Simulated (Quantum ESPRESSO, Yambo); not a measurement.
# CF (chair-type functionalised monolayer): the gap under biaxial strain, part 2 of 2

Aim: the gap of CF (chair-type functionalised monolayer) under biaxial strain, by PBE and G0W0.

Quantum ESPRESSO 7.5 and Yambo 5.3.0; PBE and many-body steps on it, plane waves. Known limits of the many-body steps: not at the basis limit; bindings not settled in the k mesh.

So far. Step 7 (G0W0, strain -1 %): The gap on the mesh goes from 3.17 eV to 6.93 eV, a correction of +3.76 eV. Step 8 (Excitons, strain -1 %): The lowest state lies at 4.790 eV, 2.138 eV under the direct gap.

**9. G0W0, strain +1 %**

This step: G0W0 on PBE, plane waves, norm-conserving pseudopotentials.

The cell differs from the one that the last finished run ended in (a 2.580 → 2.633 Å, b 2.580 → 2.633 Å).

gw9.in

```
HF_and_locXC
gw0
dyson
ppa
em1d
rim_cut
rim_w
RandQpts= 3000000
RandGvec= 100 RL
CUTGeo= "slab z"
RandGvecW= 9 RL
EXXRLvcs= 74 Ry
VXCRLvcs= 296 Ry
Chimod= "HARTREE"
% BndsRnXp
 1 | 36 |
%
NGsBlkXp= 137 RL
% LongDrXp
 1 | 1 | 0 |
%
% GbndRnge
 1 | 36 |
%
DysSolver= "n"
ExtendOut
PPAPntXp= 27.21138 eV
% QPkrange
 1 | 1 | 10 | 13 |
%
```

Command:

```bash
> OMP_NUM_THREADS=2 mpirun -n 4 yambo -F gw9.in -J gw9 -C gw9 > gw9.log
```

The log of the run:

```text
 Yambo, version 5.3.0

 [02] CORE Variables Setup
 =========================

  [... cell, symmetries and grids as in the set-up ...]

  [02.05] Energies & Occupations
  ==============================

  [X] === General ===
  [X] Electronic Temperature                        :  0.000000  0.000000 [eV K]
  [X] Bosonic    Temperature                        :  0.000000  0.000000 [eV K]
  [X] Finite Temperature mode                       : no
  [X] El. density                                   :  0.24437E+24 [cm-3]
[...]
Sc bands terminator                              : no
  Sx RL components                                 :   6545

  QP @ state[ 1 ] K range                          :  1  1
  QP @ state[ 1 ] b range                          :  10  13
  GF energies kind                                 : Perdew, Burke & Ernzerhof(X)+Perdew, Burke & Ernzerhof(C)
  GF WF`s kind                                     : Perdew, Burke & Ernzerhof(X)+Perdew, Burke & Ernzerhof(C)
  Xs energies kind                                 : Perdew, Burke & Ernzerhof(X)+Perdew, Burke & Ernzerhof(C)
  Xs WF`s kind                                     : Perdew, Burke & Ernzerhof(X)+Perdew, Burke & Ernzerhof(C)

 [14] Game Over & Game summary
```

Numbers from this step:

| Item | Value |
| --- | --- |
| G0W0 gap on the points computed | 6.877 eV |
| starting gap on the mesh | 3.220 eV |
| k of the valence top | 0, 0, 0 |
| k of the conduction bottom | 0, 0, 0 |
| least direct G0W0 gap on the computed points | 6.877 eV |

The gap on the mesh goes from 3.22 eV to 6.88 eV, a correction of +3.66 eV.

Again on this cell's own states.

**10. Excitons, strain +1 %**

This step: Bethe-Salpeter equation on PBE with a scissors shift, plane waves, norm-conserving pseudopotentials.

bse10.in

```
optics
bss
bse
em1s
dipoles
rim_cut
rim_w
RandQpts= 3000000
RandGvec= 100 RL
CUTGeo= "slab z"
RandGvecW= 9 RL
Chimod= "HARTREE"
BSKmod= "SEX"
BSEmod= "resonant"
BSSmod= "d"
BSENGexx= 30 Ry
BSENGBlk= 4 Ry
% BSEQptR
 1 | 1 |
%
% BSEBands
 8 | 14 |
%
% BEnRange
 0 | 9 | eV
%
% BDmRange
 0.05 | 0.05 | eV
%
BEnSteps= 181
% BLongDir
 1 | 0 | 0 |
%
% BndsRnXs
 1 | 21 |
%
NGsBlkXs= 4 Ry
% LongDrXs
 1 | 1 | 0 |
%
% KfnQP_E
 3.658 | 1.0 | 1.0 |
%
WRbsWF
FFTGvecs= 33 Ry
```

Command:

```bash
> OMP_NUM_THREADS=2 mpirun -n 4 yambo -F bse10.in -J bse10 -C bse10 > bse10.log
```

The log of the run:

```text
 Yambo, version 5.3.0

 [02] CORE Variables Setup
 =========================

  [... cell, symmetries and grids as in the set-up ...]

  [02.05] Energies & Occupations
  ==============================

  [X] === General ===
  [X] Electronic Temperature                        :  0.000000  0.000000 [eV K]
  [X] Bosonic    Temperature                        :  0.000000  0.000000 [eV K]
  [X] Finite Temperature mode                       : no
  [X] El. density                                   :  0.24437E+24 [cm-3]
[...]
< -Wc [G = 5,G`=0] > 0.691400E-4  0.00000 * < -Wc [G = 6,G`=0] >-0.226452E-4  0.00000
     < -Wc [G = 7,G`=0] >-0.226494E-4  0.00000 * < -Wc [G = 8,G`=0] > 0.307456E-5  0.00000
     < -Wc [G = 9,G`=0] > 0.307503E-5  0.00000

    [09.01.05.04] Screened interaction header I/O
    =============================================

    [09.01.05.05] Main kernel loop
    ==============================

    [09.01.05.06] Wave-Function Phases
    ==================================

    [BSE] WF phases found       :  58.03571 [o/o]

   [09.01.06] BSE solver(s) @q1
   ============================

   [09.01.07] Diago Solver @q1
   ===========================

 [12] Game Over & Game summary
```

Numbers from this step:

- transitions in the window: 972
- direct gap of the transition levels: 6.878 eV
- lowest state: 4.785 eV
- first strong exciton (over a fiftieth of the strongest listed): 4.785 eV
- binding of the lowest state below the direct gap: 2.092 eV

The lowest state lies at 4.785 eV, 2.092 eV under the direct gap.

**11. G0W0, strain -2 %**

This step: G0W0 on PBE, plane waves, norm-conserving pseudopotentials.

The cell differs from the one that the last finished run ended in (a 2.633 → 2.554 Å, b 2.633 → 2.554 Å).

gw3.in is the same as gw9.in of step 9.

Command:

```bash
> OMP_NUM_THREADS=2 mpirun -n 4 yambo -F gw3.in -J gw3 -C gw3 > gw3.log
```

The log of the run:

```text
 Yambo, version 5.3.0

 [02] CORE Variables Setup
 =========================

  [... cell, symmetries and grids as in the set-up ...]

  [02.05] Energies & Occupations
  ==============================

  [X] === General ===
  [X] Electronic Temperature                        :  0.000000  0.000000 [eV K]
  [X] Bosonic    Temperature                        :  0.000000  0.000000 [eV K]
  [X] Finite Temperature mode                       : no
  [X] El. density                                   :  0.25956E+24 [cm-3]
[...]
Sc bands terminator                              : no
  Sx RL components                                 :   6245

  QP @ state[ 1 ] K range                          :  1  1
  QP @ state[ 1 ] b range                          :  10  13
  GF energies kind                                 : Perdew, Burke & Ernzerhof(X)+Perdew, Burke & Ernzerhof(C)
  GF WF`s kind                                     : Perdew, Burke & Ernzerhof(X)+Perdew, Burke & Ernzerhof(C)
  Xs energies kind                                 : Perdew, Burke & Ernzerhof(X)+Perdew, Burke & Ernzerhof(C)
  Xs WF`s kind                                     : Perdew, Burke & Ernzerhof(X)+Perdew, Burke & Ernzerhof(C)

 [14] Game Over & Game summary
```

This step gave:

* G0W0 gap on the points computed: 6.929 eV
* starting gap on the mesh: 3.126 eV
* k of the valence top: 0, 0, 0
* k of the conduction bottom: 0, 0, 0
* least direct G0W0 gap on the computed points: 6.929 eV

The gap on the mesh goes from 3.13 eV to 6.93 eV, a correction of +3.80 eV.

Again on this cell's own states.

**12. Excitons, strain -2 %**

This step: Bethe-Salpeter equation on PBE with a scissors shift, plane waves, norm-conserving pseudopotentials.

bse4.in, as its differences from bse10.in of step 10:

```diff
@@ -21,3 +21,3 @@
 % BSEBands
- 8 | 14 |
+ 8 | 13 |
 %
@@ -41,3 +41,3 @@
 % KfnQP_E
- 3.658 | 1.0 | 1.0 |
+ 3.803 | 1.0 | 1.0 |
 %
```

Command:

```bash
> OMP_NUM_THREADS=2 mpirun -n 4 yambo -F bse4.in -J bse4 -C bse4 > bse4.log
```

The log of the run:

```text
 Yambo, version 5.3.0

 [02] CORE Variables Setup
 =========================

  [... cell, symmetries and grids as in the set-up ...]

  [02.05] Energies & Occupations
  ==============================

  [X] === General ===
  [X] Electronic Temperature                        :  0.000000  0.000000 [eV K]
  [X] Bosonic    Temperature                        :  0.000000  0.000000 [eV K]
  [X] Finite Temperature mode                       : no
  [X] El. density                                   :  0.25956E+24 [cm-3]
[...]
< -Wc [G = 5,G`=0] > 0.706337E-4  0.00000 * < -Wc [G = 6,G`=0] >-0.192262E-4  0.00000
     < -Wc [G = 7,G`=0] >-0.192305E-4  0.00000 * < -Wc [G = 8,G`=0] > 0.234656E-5  0.00000
     < -Wc [G = 9,G`=0] > 0.234708E-5  0.00000

    [09.01.05.04] Screened interaction header I/O
    =============================================

    [09.01.05.05] Main kernel loop
    ==============================

    [09.01.05.06] Wave-Function Phases
    ==================================

    [BSE] WF phases found       :  58.91204 [o/o]

   [09.01.06] BSE solver(s) @q1
   ============================

   [09.01.07] Diago Solver @q1
   ===========================

 [12] Game Over & Game summary
```

This step gave:

```yaml
transitions_in_the_window: 648
direct_gap_of_the_transition_levels: 6.929 eV
lowest_state: 4.773 eV
first_strong_exciton_over_a_fiftieth_of_the_strongest_listed: 4.773 eV
binding_of_the_lowest_state_below_the_direct_gap: 2.156 eV
```

The lowest state lies at 4.773 eV, 2.156 eV under the direct gap.

**13. G0W0, strain +2 %**

This step: G0W0 on PBE, plane waves, norm-conserving pseudopotentials.

The cell differs from the one that the last finished run ended in (a 2.554 → 2.659 Å, b 2.554 → 2.659 Å).

gw5.in is the same as gw3.in of step 11.

Command:

```bash
> OMP_NUM_THREADS=2 mpirun -n 4 yambo -F gw5.in -J gw5 -C gw5 > gw5.log
```

The log of the run:

```text
 Yambo, version 5.3.0

 [02] CORE Variables Setup
 =========================

  [... cell, symmetries and grids as in the set-up ...]

  [02.05] Energies & Occupations
  ==============================

  [X] === General ===
  [X] Electronic Temperature                        :  0.000000  0.000000 [eV K]
  [X] Bosonic    Temperature                        :  0.000000  0.000000 [eV K]
  [X] Finite Temperature mode                       : no
  [X] El. density                                   :  0.23960E+24 [cm-3]
[...]
Sc bands terminator                              : no
  Sx RL components                                 :   6569

  QP @ state[ 1 ] K range                          :  1  1
  QP @ state[ 1 ] b range                          :  10  13
  GF energies kind                                 : Perdew, Burke & Ernzerhof(X)+Perdew, Burke & Ernzerhof(C)
  GF WF`s kind                                     : Perdew, Burke & Ernzerhof(X)+Perdew, Burke & Ernzerhof(C)
  Xs energies kind                                 : Perdew, Burke & Ernzerhof(X)+Perdew, Burke & Ernzerhof(C)
  Xs WF`s kind                                     : Perdew, Burke & Ernzerhof(X)+Perdew, Burke & Ernzerhof(C)

 [14] Game Over & Game summary
```

Numbers from this step:

```
G0W0 gap on the points computed              : 6.827 eV
starting gap on the mesh                     : 3.228 eV
k of the valence top                         : 0, 0, 0
k of the conduction bottom                   : 0, 0, 0
least direct G0W0 gap on the computed points : 6.827 eV
```

The gap on the mesh goes from 3.23 eV to 6.83 eV, a correction of +3.60 eV.

Again on this cell's own states.

**14. Excitons, strain +2 %**

This step: Bethe-Salpeter equation on PBE with a scissors shift, plane waves, norm-conserving pseudopotentials.

bse6.in, as its differences from bse4.in of step 12:

```diff
@@ -21,3 +21,3 @@
 % BSEBands
- 8 | 13 |
+ 8 | 14 |
 %
@@ -41,3 +41,3 @@
 % KfnQP_E
- 3.803 | 1.0 | 1.0 |
+ 3.599 | 1.0 | 1.0 |
 %
```

Command:

```bash
> OMP_NUM_THREADS=2 mpirun -n 4 yambo -F bse6.in -J bse6 -C bse6 > bse6.log
```

The log of the run:

```text
 Yambo, version 5.3.0

 [02] CORE Variables Setup
 =========================

  [... cell, symmetries and grids as in the set-up ...]

  [02.05] Energies & Occupations
  ==============================

  [X] === General ===
  [X] Electronic Temperature                        :  0.000000  0.000000 [eV K]
  [X] Bosonic    Temperature                        :  0.000000  0.000000 [eV K]
  [X] Finite Temperature mode                       : no
  [X] El. density                                   :  0.23960E+24 [cm-3]
[...]
< -Wc [G = 5,G`=0] > 0.686133E-4  0.00000 * < -Wc [G = 6,G`=0] >-0.234518E-4  0.00000
     < -Wc [G = 7,G`=0] >-0.234558E-4  0.00000 * < -Wc [G = 8,G`=0] > 0.321564E-5  0.00000
     < -Wc [G = 9,G`=0] > 0.321609E-5  0.00000

    [09.01.05.04] Screened interaction header I/O
    =============================================

    [09.01.05.05] Main kernel loop
    ==============================

    [09.01.05.06] Wave-Function Phases
    ==================================

    [BSE] WF phases found       :  58.03571 [o/o]

   [09.01.06] BSE solver(s) @q1
   ============================

   [09.01.07] Diago Solver @q1
   ===========================

 [12] Game Over & Game summary
```

This step gave:

- transitions in the window: 972
- direct gap of the transition levels: 6.827 eV
- lowest state: 4.765 eV
- first strong exciton (over a fiftieth of the strongest listed): 4.765 eV
- binding of the lowest state below the direct gap: 2.062 eV

The lowest state lies at 4.765 eV, 2.062 eV under the direct gap.

**15. G0W0, strain +4 %**

This step: G0W0 on PBE, plane waves, norm-conserving pseudopotentials.

The cell differs from the one that the last finished run ended in (a 2.659 → 2.711 Å, b 2.659 → 2.711 Å).

gw11.in is the same as gw5.in of step 13.

Command:

```bash
> OMP_NUM_THREADS=2 mpirun -n 4 yambo -F gw11.in -J gw11 -C gw11 > gw11.log
```

The log of the run:

```text
 Yambo, version 5.3.0

 [02] CORE Variables Setup
 =========================

  [... cell, symmetries and grids as in the set-up ...]

  [02.05] Energies & Occupations
  ==============================

  [X] === General ===
  [X] Electronic Temperature                        :  0.000000  0.000000 [eV K]
  [X] Bosonic    Temperature                        :  0.000000  0.000000 [eV K]
  [X] Finite Temperature mode                       : no
  [X] El. density                                   :  0.23047E+24 [cm-3]
[...]
Sc bands terminator                              : no
  Sx RL components                                 :   6863

  QP @ state[ 1 ] K range                          :  1  1
  QP @ state[ 1 ] b range                          :  10  13
  GF energies kind                                 : Perdew, Burke & Ernzerhof(X)+Perdew, Burke & Ernzerhof(C)
  GF WF`s kind                                     : Perdew, Burke & Ernzerhof(X)+Perdew, Burke & Ernzerhof(C)
  Xs energies kind                                 : Perdew, Burke & Ernzerhof(X)+Perdew, Burke & Ernzerhof(C)
  Xs WF`s kind                                     : Perdew, Burke & Ernzerhof(X)+Perdew, Burke & Ernzerhof(C)

 [14] Game Over & Game summary
```

This step gave:

```yaml
g0w0_gap_on_the_points_computed: 6.680 eV
starting_gap_on_the_mesh: 3.216 eV
k_of_the_valence_top: 0, 0, 0
k_of_the_conduction_bottom: 0, 0, 0
least_direct_g0w0_gap_on_the_computed_points: 6.680 eV
```

The gap on the mesh goes from 3.22 eV to 6.68 eV, a correction of +3.46 eV.

Again on this cell's own states.

**16. Excitons, strain +4 %**

This step: Bethe-Salpeter equation on PBE with a scissors shift, plane waves, norm-conserving pseudopotentials.

bse12.in, as its differences from bse6.in of step 14:

```diff
@@ -34,3 +34,3 @@
 % BndsRnXs
- 1 | 21 |
+ 1 | 22 |
 %
@@ -41,3 +41,3 @@
 % KfnQP_E
- 3.599 | 1.0 | 1.0 |
+ 3.464 | 1.0 | 1.0 |
 %
```

Command:

```bash
> OMP_NUM_THREADS=2 mpirun -n 4 yambo -F bse12.in -J bse12 -C bse12 > bse12.log
```

The log of the run:

```text
 Yambo, version 5.3.0

 [02] CORE Variables Setup
 =========================

  [... cell, symmetries and grids as in the set-up ...]

  [02.05] Energies & Occupations
  ==============================

  [X] === General ===
  [X] Electronic Temperature                        :  0.000000  0.000000 [eV K]
  [X] Bosonic    Temperature                        :  0.000000  0.000000 [eV K]
  [X] Finite Temperature mode                       : no
  [X] El. density                                   :  0.23047E+24 [cm-3]
[...]
< -Wc [G = 5,G`=0] > 0.669501E-4  0.00000 * < -Wc [G = 6,G`=0] >-0.217762E-4  0.00000
     < -Wc [G = 7,G`=0] >-0.217800E-4  0.00000 * < -Wc [G = 8,G`=0] > 0.255849E-5  0.00000
     < -Wc [G = 9,G`=0] > 0.255885E-5  0.00000

    [09.01.05.04] Screened interaction header I/O
    =============================================

    [09.01.05.05] Main kernel loop
    ==============================

    [09.01.05.06] Wave-Function Phases
    ==================================

    [BSE] WF phases found       :  56.84524 [o/o]

   [09.01.06] BSE solver(s) @q1
   ============================

   [09.01.07] Diago Solver @q1
   ===========================

 [12] Game Over & Game summary
```

This step gave:

* transitions in the window: 972
* direct gap of the transition levels: 6.680 eV
* lowest state: 4.717 eV
* first strong exciton (over a fiftieth of the strongest listed): 4.717 eV
* binding of the lowest state below the direct gap: 1.962 eV

The lowest state lies at 4.717 eV, 1.962 eV under the direct gap.

**17. The series**

One mesh (9×9×1), Godby-Needs plasmon pole, 36 bands in every cell; biaxial strain per length. Bindings count from the shifted direct gap of the exciton run.

```csv
strain (%),PBE gap (eV),G0W0 gap (eV),least direct G0W0 gap (eV),G0W0 edges,lowest exciton (eV),binding (eV)
-2,3.126,6.929,6.929,Γ to Γ,4.773,2.156
-1,3.169,6.929,6.929,Γ to Γ,4.790,2.138
+0,3.200,6.913,6.913,Γ to Γ,4.798,2.114
+1,3.220,6.877,6.877,Γ to Γ,4.785,2.092
+2,3.228,6.827,6.827,Γ to Γ,4.765,2.062
+4,3.216,6.680,6.680,Γ to Γ,4.717,1.962
```

**18. Results**

| Item | Value |
| --- | --- |
| slope under compression | +37 (PBE) and −8 (G0W0) meV per % |
| slope under tension | +3 (PBE) and −59 (G0W0) meV per % |
| GW settings, unstrained cell | 9×9×1 mesh, 36 bands |
| known limits | not at the basis limit |

In words: On the side of compression the slopes of gap against strain are +37 (PBE) and −8 (G0W0) meV per %. On the side of tension the slopes of gap against strain are +3 (PBE) and −59 (G0W0) meV per %. The lowest exciton goes from 4.77 eV to 4.72 eV and its binding from 2.16 eV to 1.96 eV, on one mesh that does not settle the binding. Gaps are read on the mesh, so a valley between its points is missed. Bands and cutoff are finite, so the gap is not at the basis limit. The miss can reach some tenths of an eV and take either sign; the mesh is an error of its own. In the G0W0 run levels were corrected at 1 k point alone, so a gap called «on the mesh» is the least over those, and an edge elsewhere would be missed.

[Paths, hosts, dates, memory and timing lines, banners, echoed tables and standing remarks are left out of the program output.]

[Logs are printed without paths, hosts, clocks, repeated set-up lines and the standing remarks that a program may print on its own settings, such as how far it seeks lower states.]

[Runs of the session that timed out or met a known fault of the program may be left out.]

[Hosts, paths, dates, database ids (printed as entryN), source tags and the programs' standing remarks are cut or masked in the printed files.]
